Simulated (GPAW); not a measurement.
**Work function of 1T-TiSSe monolayer at several levels**

Aim: the work function of both faces of 1T-TiSSe monolayer, and its spread over functionals and bases.

Calculated with GPAW 26.7.0; GPAW, PAW setups; layer in a repeated cell with vacuum, relaxation of atoms and in-plane cell, in the first sound run; inputs show where later runs differ.

This is a report of a sequence of runs, with most program output left out.

## Step 1: Starting point

The cell holds 3 atoms: 1 Se, 1 Ti and 1 S. Cell: a = 3.475 Å, b = 3.475 Å, c = 19.255 Å, α = 90.0°, β = 90.0°, γ = 120.0°. Vacuum lies along c.

## Step 2: Relaxation

The atoms are relaxed first, since the surface dipole, and with it the work function, follows the positions of the outer layers.

Input file run.py:

```python
import json
import numpy as np
from ase import Atoms
from ase.filters import FrechetCellFilter
from ase.optimize import BFGS
from gpaw import GPAW, PW

slab = Atoms(
    ['Se', 'Ti', 'S'],
    positions=[
        [1.73750, 1.00315, 8.00000],
        [0.00000, 0.00000, 9.74654],
        [-0.00000, 2.00629, 11.25481]],
    cell=[[3.475, 0.0, 0.0], [-1.7375, 3.00944, 0.0], [0.0, 0.0, 19.2548]],
    pbc=[True, True, True])

slab.calc = GPAW(mode=PW(600), xc='PBE', kpts={'size': (9, 9, 1), 'gamma': True},
                 occupations={'name': 'fermi-dirac', 'width': 0.05}, nbands='160%',
                 convergence={'density': 1e-05}, maxiter=200,
                 symmetry={'tolerance': 1e-3}, txt='slab.txt')
result = {}
# The in-plane cell is free; stress needs a cell that repeats along all three vectors
path = []
opt = BFGS(FrechetCellFilter(slab, mask=[1, 1, 0, 0, 0, 1]), maxstep=0.2)
opt.attach(lambda: path.append((slab.get_potential_energy(), slab.positions.tolist(), slab.get_forces().tolist())))
result['relaxed'] = bool(opt.run(fmax=0.02, steps=45))
result['path'] = path
result['cell'] = slab.cell.tolist()
print('in-plane lattice', slab.cell.cellpar().round(4)[[0, 1, 5]])
energy = slab.get_potential_energy()
fermi = slab.calc.get_fermi_level()
v = slab.calc.get_electrostatic_potential().mean((0, 1)) - fermi
n = slab.calc.get_pseudo_density().mean((0, 1))
L = slab.cell[2, 2]
z = np.arange(len(v)) * L / len(v)
low, high = slab.positions[:, 2].min(), slab.positions[:, 2].max()
below, above = np.interp([low - 5.8, high + 5.8], z, v)
slopes = [np.interp(x, z, np.gradient(v, z)) for x in (low - 5.8, high + 5.8)]
eps = np.array([[slab.calc.get_eigenvalues(k, s) for k in range(len(slab.calc.get_ibz_k_points()))]
                for s in range(slab.calc.get_number_of_spins())]) - fermi
top, bottom = eps[eps < 0].max(), eps[eps > 0].min()
dipole = slab.get_dipole_moment()[2]
print(f'energy {energy:.4f} eV, Fermi level {fermi:.4f} eV, dipole {dipole:.5f} e A')
print(f'potential 5.8 A off the faces, from the Fermi level: lower {below:.4f} eV, upper {above:.4f} eV')
print(f'slope of the potential there: lower {slopes[0]:.5f}, upper {slopes[1]:.5f} eV/A')
print(f'nearest levels on the mesh: {top:.4f} and {bottom:.4f} eV')
print('magnetic moment', round(slab.get_magnetic_moment(), 3))
result.update(energy=energy, fermi=fermi, dipole=dipole, below=below, above=above, slopes=slopes, edges=[top, bottom],
              z=z.tolist(), v=v.tolist(), n=n.tolist(), positions=slab.positions.tolist(),
              forces=slab.get_forces(apply_constraint=False).tolist(), moments=slab.get_magnetic_moments().tolist())
json.dump(result, open('result.json', 'w'))
```

Run with:

```
$ OMP_NUM_THREADS=1 OPENBLAS_NUM_THREADS=1 python run.py
```

Elapsed: 2.4 min, on 1 thread of Intel Xeon Platinum 8559C (Emerald Rapids), shared host; peak memory 0.38 GiB.

Numbers from this step:

```
dipole along the normal                    : -0.005695 e·Å
levels nearest the Fermi level on the mesh : -0.3083, 0.04265 eV from the Fermi level
```

Table of electrostatic potential energy of an electron (without an applied field's), less the Fermi level, planar mean by z:

z (Å), electrostatic potential energy of an electron (without an applied field's), less the Fermi level, planar mean (eV) and a bar from the least value:
```
      0.0        5.5 ##############################
      0.5        5.5 ##############################
      1.0        5.5 ##############################
      1.5        5.5 ##############################
      2.0        5.5 ##############################
      2.5        5.4 ##############################
      3.0        5.4 ##############################
      3.5        5.4 ##############################
      4.0        5.4 ##############################
      4.5        5.4 ##############################
      5.0        5.4 ##############################
      5.5        5.4 ##############################
      6.0        5.3 ##############################
      6.5        5.1 #############################
      7.0        3.8 ############################
      7.5       -1.7 ####################
      8.0      -16.1 
      8.5      -10.2 ########
      9.0       -4.0 #################
      9.5      -11.1 #######
     10.0      -11.9 ######
     10.5       -6.5 #############
     11.0      -15.0 ##
     11.5       -5.7 ##############
     12.0        2.9 ##########################
     12.5        5.0 #############################
     13.0        5.4 ##############################
     13.5        5.5 ##############################
     14.0        5.5 ##############################
     14.5        5.5 ##############################
     15.0        5.5 ##############################
     15.5        5.5 ##############################
     16.0        5.5 ##############################
     16.5        5.5 ##############################
     17.0        5.5 ##############################
     17.5        5.5 ##############################
     18.0        5.5 ##############################
     18.5        5.5 ##############################
     19.0        5.5 ##############################
```

The pseudo valence density, planar mean by z:

```csv
z (Å),"pseudo valence density, planar mean (e/Å³)"
4.5,4.7e-5
5.0,2.0e-4
5.5,8.8e-4
6.0,0.00402
6.5,0.0187
7.0,0.0829
7.5,0.274
8.0,0.246
8.5,0.390
9.0,0.365
9.5,0.886
10.0,0.968
10.5,0.459
11.0,0.379
11.5,0.345
12.0,0.136
12.5,0.0306
13.0,0.00613
13.5,0.00124
14.0,2.5e-4
14.5,5.3e-5
```

The relaxation lowered the energy of the cell by 0.215 eV (energies extrapolated to zero smearing; the optimiser's log prints free energies). The largest force left on a free atom is 0.0034 eV/Å.

## Step 3: Plane waves, PBE

With the geometry fixed, the planar mean of the potential gives the vacuum level on each side.

This step: GPAW, PAW setups; slab in vacuum (GPAW 26.7.0).

The cell differs from the one that the last finished run ended in (c 19.255 → 18.974 Å).

Changes to run.py since step 2:

```diff
@@ -3,4 +3,2 @@
 from ase import Atoms
-from ase.filters import FrechetCellFilter
-from ase.optimize import BFGS
 from gpaw import GPAW, PW
@@ -10,21 +8,14 @@
     positions=[
-        [1.73750, 1.00315, 8.00000],
-        [0.00000, 0.00000, 9.74654],
-        [-0.00000, 2.00629, 11.25481]],
-    cell=[[3.475, 0.0, 0.0], [-1.7375, 3.00944, 0.0], [0.0, 0.0, 19.2548]],
-    pbc=[True, True, True])
+        [1.73540, 1.00194, 8.00000],
+        [0.00000, 0.00000, 9.62995],
+        [0.00000, 2.00386, 10.97427]],
+    cell=[[3.47079, -0.0, 0.0], [-1.7354, 3.0058, 0.0], [0.0, 0.0, 18.9743]],
+    pbc=[True, True, False])
 
-slab.calc = GPAW(mode=PW(600), xc='PBE', kpts={'size': (9, 9, 1), 'gamma': True},
+slab.calc = GPAW(mode=PW(400), xc='PBE', kpts={'size': (9, 9, 1), 'gamma': True},
                  occupations={'name': 'fermi-dirac', 'width': 0.05}, nbands='160%',
                  convergence={'density': 1e-05}, maxiter=200,
+                 poissonsolver={'dipolelayer': 'xy'},
                  symmetry={'tolerance': 1e-3}, txt='slab.txt')
 result = {}
-# The in-plane cell is free; stress needs a cell that repeats along all three vectors
-path = []
-opt = BFGS(FrechetCellFilter(slab, mask=[1, 1, 0, 0, 0, 1]), maxstep=0.2)
-opt.attach(lambda: path.append((slab.get_potential_energy(), slab.positions.tolist(), slab.get_forces().tolist())))
-result['relaxed'] = bool(opt.run(fmax=0.02, steps=45))
-result['path'] = path
-result['cell'] = slab.cell.tolist()
-print('in-plane lattice', slab.cell.cellpar().round(4)[[0, 1, 5]])
 energy = slab.get_potential_energy()
```

The job ended after 16 s (1 thread; peak memory 0.19 GiB).

This step gave:

```
dipole along the normal                    : -0.004170 e·Å
levels nearest the Fermi level on the mesh : -0.3097, 0.04267 eV from the Fermi level
upper work function                        : 5.498 eV
lower work function                        : 5.424 eV
```

Electrostatic potential energy of an electron (without an applied field's), less the Fermi level, planar mean against z:

```csv
z (Å),"electrostatic potential energy of an electron (without an applied field's), less the Fermi level, planar mean (eV)"
0,5.46
1,5.42
2,5.42
3,5.42
4,5.42
5,5.42
6,5.30
7,2.95
8,-17.8
9,-4.92
10,-9.63
11,-15.2
12,3.80
13,5.43
14,5.49
15,5.50
16,5.50
17,5.50
18,5.50
```

Table of pseudo valence density, planar mean by z:

```csv
z (Å),"pseudo valence density, planar mean (e/Å³)"
0.00,0
0.63,0
1.26,0
1.90,0
2.53,0
3.16,0
3.79,1.0e-5
4.43,5.2e-5
5.27,6.6e-4
5.90,0.00445
6.54,0.0306
7.17,0.180
7.80,0.282
8.43,0.410
9.07,0.455
9.70,1.17
10.33,0.467
10.96,0.352
11.60,0.254
12.23,0.0462
12.86,0.00605
13.49,8.0e-4
14.34,5.6e-5
14.97,7.9e-6
15.60,0
16.23,0
16.87,0
17.50,0
18.13,0
18.76,0
```

The potential is flat to 5.1e-5 eV/Å where it is read, so the vacuum is wide enough.

## Step 4: Self-consistent run: xc = "vdW-DF2"

The same geometry under vdW-DF2, to see how far the functional moves the levels against the vacuum (the van der Waals functionals take revPBE setups).

Changes to run.py since step 3:

```diff
@@ -14,3 +14,3 @@
 
-slab.calc = GPAW(mode=PW(400), xc='PBE', kpts={'size': (9, 9, 1), 'gamma': True},
+slab.calc = GPAW(mode=PW(400), xc='vdW-DF2', kpts={'size': (9, 9, 1), 'gamma': True},
                  occupations={'name': 'fermi-dirac', 'width': 0.05}, nbands='160%',
```

Run time: 27 s. Hardware: 1 thread; peak memory 0.35 GiB.

This step gave:

```yaml
dipole_along_the_normal: -0.005245 e·Å
levels_nearest_the_fermi_level_on_the_mesh: -0.3638, 0.04430 eV from the Fermi level
upper_work_function: 5.822 eV
lower_work_function: 5.729 eV
```

Electrostatic potential energy of an electron (without an applied field's), less the Fermi level, planar mean against z:

```csv
z (Å),"electrostatic potential energy of an electron (without an applied field's), less the Fermi level, planar mean (eV)"
0,5.78
1,5.73
2,5.73
3,5.73
4,5.73
5,5.72
6,5.58
7,3.06
8,-17.9
9,-5.10
10,-9.73
11,-15.2
12,3.99
13,5.74
14,5.82
15,5.82
16,5.82
17,5.82
18,5.82
```

Pseudo valence density, planar mean against z:

z (Å), pseudo valence density, planar mean (e/Å³) and a bar from the least value:
```
     0.00       0.00 
     0.63       0.00 
     1.26       0.00 
     1.90       0.00 
     2.53       0.00 
     3.16       0.00 
     3.79       0.00 
     4.43       0.00 
     5.27       0.00 
     5.90       0.01 
     6.54       0.03 #
     7.17       0.18 #####
     7.80       0.28 #######
     8.43       0.41 ###########
     9.07       0.45 ############
     9.70       1.17 ##############################
    10.33       0.47 ############
    10.96       0.35 #########
    11.60       0.25 #######
    12.23       0.05 #
    12.86       0.01 
    13.49       0.00 
    14.34       0.00 
    14.97       0.00 
    15.60       0.00 
    16.23       0.00 
    16.87       0.00 
    17.50       0.00 
    18.13       0.00 
    18.76       0.00
```

Force by atom:

```csv
atom,x (eV/Å),y (eV/Å),z (eV/Å),size
Se1,0.000,0.000,-0.584,0.584
Ti2,0.000,0.000,0.095,0.095
S3,0.000,0.000,0.486,0.486
```

The upper face's work function is 5.822 eV, against 5.498 eV in the first plane-wave PBE run at this geometry.

## Step 5: Self-consistent run: xc = "RPBE"

The same geometry under RPBE, to see how far the functional moves the levels against the vacuum.

Changes to run.py since step 4:

```diff
@@ -14,3 +14,3 @@
 
-slab.calc = GPAW(mode=PW(400), xc='vdW-DF2', kpts={'size': (9, 9, 1), 'gamma': True},
+slab.calc = GPAW(mode=PW(400), xc='RPBE', kpts={'size': (9, 9, 1), 'gamma': True},
                  occupations={'name': 'fermi-dirac', 'width': 0.05}, nbands='160%',
```

Wall time 16 s (1 thread); peak memory 0.19 GiB.

Numbers from this step:

- dipole along the normal: -0.004930 e·Å
- levels nearest the Fermi level on the mesh: -0.3312, 0.04276 eV from the Fermi level
- upper work function: 5.398 eV
- lower work function: 5.311 eV

The upper face's work function is 5.398 eV, against 5.498 eV in the first plane-wave PBE run at this geometry.

## Step 6: Self-consistent run: xc = "revPBE"

The same geometry under revPBE, to see how far the functional moves the levels against the vacuum.

Changes to run.py since step 5:

```diff
@@ -14,3 +14,3 @@
 
-slab.calc = GPAW(mode=PW(400), xc='RPBE', kpts={'size': (9, 9, 1), 'gamma': True},
+slab.calc = GPAW(mode=PW(400), xc='revPBE', kpts={'size': (9, 9, 1), 'gamma': True},
                  occupations={'name': 'fermi-dirac', 'width': 0.05}, nbands='160%',
```

The job ended after 16 s (1 thread; peak memory 0.19 GiB).

Numbers from this step:

```yaml
dipole_along_the_normal: -0.004745 e·Å
levels_nearest_the_fermi_level_on_the_mesh: -0.3253, 0.04269 eV from the Fermi level
upper_work_function: 5.399 eV
lower_work_function: 5.315 eV
```

The upper face's work function is 5.399 eV, against 5.498 eV in the first plane-wave PBE run at this geometry.

## Step 7: Self-consistent run: xc = "LDA"

The same geometry under LDA, to see how far the functional moves the levels against the vacuum.

Changes to run.py since step 6:

```diff
@@ -14,3 +14,3 @@
 
-slab.calc = GPAW(mode=PW(400), xc='revPBE', kpts={'size': (9, 9, 1), 'gamma': True},
+slab.calc = GPAW(mode=PW(400), xc='LDA', kpts={'size': (9, 9, 1), 'gamma': True},
                  occupations={'name': 'fermi-dirac', 'width': 0.05}, nbands='160%',
```

Run time: 15 s. Hardware: 1 thread; peak memory 0.19 GiB.

This step gave:

```
dipole along the normal                    : -0.001518 e·Å
levels nearest the Fermi level on the mesh : -0.2640, 0.04239 eV from the Fermi level
upper work function                        : 5.753 eV
lower work function                        : 5.725 eV
```

Electrostatic potential energy of an electron (without an applied field's), less the Fermi level, planar mean against z:

z (Å), electrostatic potential energy of an electron (without an applied field's), less the Fermi level, planar mean (eV) and a bar from the least value:
```
        0        5.7 ##############################
        1        5.7 ##############################
        2        5.7 ##############################
        3        5.7 ##############################
        4        5.7 ##############################
        5        5.7 ##############################
        6        5.6 ##############################
        7        3.2 ###########################
        8      -17.5 
        9       -4.5 #################
       10       -9.3 ###########
       11      -14.9 ###
       12        4.0 ############################
       13        5.7 ##############################
       14        5.8 ##############################
       15        5.8 ##############################
       16        5.8 ##############################
       17        5.8 ##############################
       18        5.8 ##############################
```

The upper face's work function is 5.753 eV, against 5.498 eV in the first plane-wave PBE run at this geometry.

## Step 8: OptPBE vdW: xc = "optPBE-vdW"

The same geometry under optPBE-vdW, to see how far the functional moves the levels against the vacuum (the van der Waals functionals take revPBE setups).

Changes to run.py since step 7:

```diff
@@ -14,3 +14,3 @@
 
-slab.calc = GPAW(mode=PW(400), xc='LDA', kpts={'size': (9, 9, 1), 'gamma': True},
+slab.calc = GPAW(mode=PW(400), xc='optPBE-vdW', kpts={'size': (9, 9, 1), 'gamma': True},
                  occupations={'name': 'fermi-dirac', 'width': 0.05}, nbands='160%',
```

It took 27 s on 1 thread; peak memory 0.35 GiB.

Numbers from this step:

* dipole along the normal: -0.004353 e·Å
* levels nearest the Fermi level on the mesh: -0.3394, 0.04340 eV from the Fermi level
* upper work function: 5.692 eV
* lower work function: 5.615 eV

The upper face's work function is 5.692 eV, against 5.498 eV in the first plane-wave PBE run at this geometry.

## Step 9: Real-space grid: mode = "fd"

A real-space grid is a second complete basis, so it checks the plane-wave result.

Changes to run.py since step 8:

```diff
@@ -3,3 +3,3 @@
 from ase import Atoms
-from gpaw import GPAW, PW
+from gpaw import GPAW
 
@@ -14,3 +14,3 @@
 
-slab.calc = GPAW(mode=PW(400), xc='optPBE-vdW', kpts={'size': (9, 9, 1), 'gamma': True},
+slab.calc = GPAW(mode='fd', h=0.18, xc='PBE', kpts={'size': (9, 9, 1), 'gamma': True},
                  occupations={'name': 'fermi-dirac', 'width': 0.05}, nbands='160%',
```

It took 39 s on 1 thread; peak memory 0.34 GiB.

Numbers from this step:

```yaml
dipole_along_the_normal: -0.004217 e·Å
levels_nearest_the_fermi_level_on_the_mesh: -0.3067, 0.04271 eV from the Fermi level
upper_work_function: 5.499 eV
lower_work_function: 5.426 eV
```

Electrostatic potential energy of an electron (without an applied field's), less the Fermi level, planar mean against z:

z (Å), electrostatic potential energy of an electron (without an applied field's), less the Fermi level, planar mean (eV) and a bar from the least value:
```
        0        5.5 ##############################
        1        5.4 ##############################
        2        5.4 ##############################
        3        5.4 ##############################
        4        5.4 ##############################
        5        5.4 ##############################
        6        5.3 ##############################
        7        3.0 ###########################
        8      -17.7 
        9       -4.9 #################
       10       -9.6 ##########
       11      -15.3 ###
       12        3.8 ############################
       13        5.4 ##############################
       14        5.5 ##############################
       15        5.5 ##############################
       16        5.5 ##############################
       17        5.5 ##############################
       18        5.5 ##############################
```

The upper face's work function is 5.499 eV, against 5.498 eV in the first plane-wave PBE run at this geometry.

(Part 1 of 2 ends here.)

[Logs are printed without paths, hosts, clocks, repeated set-up lines and the standing remarks that a program may print on its own settings, such as how far it seeks lower states.]

[Hosts, paths, dates, database ids (printed as entryN), source tags and the programs' standing remarks are cut or masked in the printed files.]
